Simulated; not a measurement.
System: TeWS (2H monolayer (Janus)).

The cell holds 3 atoms: 1 W, 1 S and 1 Te. Cell: a = 3.317 Å, b = 3.317 Å, c = 30.000 Å, α = 90.0°, β = 90.0°, γ = 120.0°. Vacuum lies along c.

```
W S Te
1.0
     3.31671    0.00000    0.00000
    -1.65835    2.87235    0.00000
     0.00000    0.00000   30.00000
W S Te
1 1 1
Direct
  0.33333 0.66667 0.50714
  0.66667 0.33333 0.55637
  0.66667 0.33333 0.44363
```

The structure was relaxed with PBEsol. The runs that relaxed it are not among those shown. Spin-orbit coupling is left out unless a run names it.

Gaps computed with an electronic-structure code without a self-energy: PBEsol 1.34 eV, PBEsol+SOC 1.21 eV and HSE06 1.85 eV.

Question: What gap should G0W0 on PBEsol give (6×6×1 mesh, 554 empty bands, screening to 90 eV, PAW set soft_1 files)?

About 2.05 eV: on its mesh the run moves the gap from 1.37 eV by +0.71 eV, and the mesh misses the edges by 0.03 eV. Among the scalar-relativistic levels given, HSE06 is nearest (−0.20 eV). Spin-orbit coupling is not in that value; its −0.13 eV at the PBEsol level would bring it to about 1.91 eV. Bands and cutoff are finite, so the gap is not at the basis limit. The miss can reach some tenths of an eV and take either sign; the mesh is an error of its own. The mesh in the plane is coarse for a sheet; gap and any exciton binding can still move on denser ones. The many-body steps are scalar-relativistic: spin-orbit coupling is not in them.

Wall times in the study that this comes from, which may hold more runs than are used here (TeWS, 3 atoms, cutoff 420 eV), all on 4 threads of Arm Neoverse V2, shared host:

| run | level | k-mesh | empty bands | screening cutoff | frequencies | wall time |
| --- | --- | --- | --- | --- | --- | --- |
| SCF and bands | PBEsol | 6×6×1 | – | – | – | 3.6 s |
| G0W0 | PBEsol | 6×6×1 | 554 | 90 eV | contour deformation | 5.7 min |
| SCF and bands | HSE06 | 6×6×1 | – | – | – | 52 s |
| SCF and bands | PBEsol, spin-orbit | 9×9×1 | – | – | – | 25 s |

[Paths, hosts, dates, memory and timing lines, banners, echoed tables and standing remarks are left out of the program output.]

[Logs are printed without paths, hosts, clocks, repeated set-up lines and the standing remarks that a program may print on its own settings, such as how far it seeks lower states.]

[Runs of the session that timed out or met a known fault of the program may be left out.]

[Cells called generated may have been cut or substituted from an entry of the Crystallography Open Database or the Materials Project.]

[Hosts, paths, dates, database ids (printed as entryN), source tags and the programs' standing remarks are cut or masked in the printed files.]
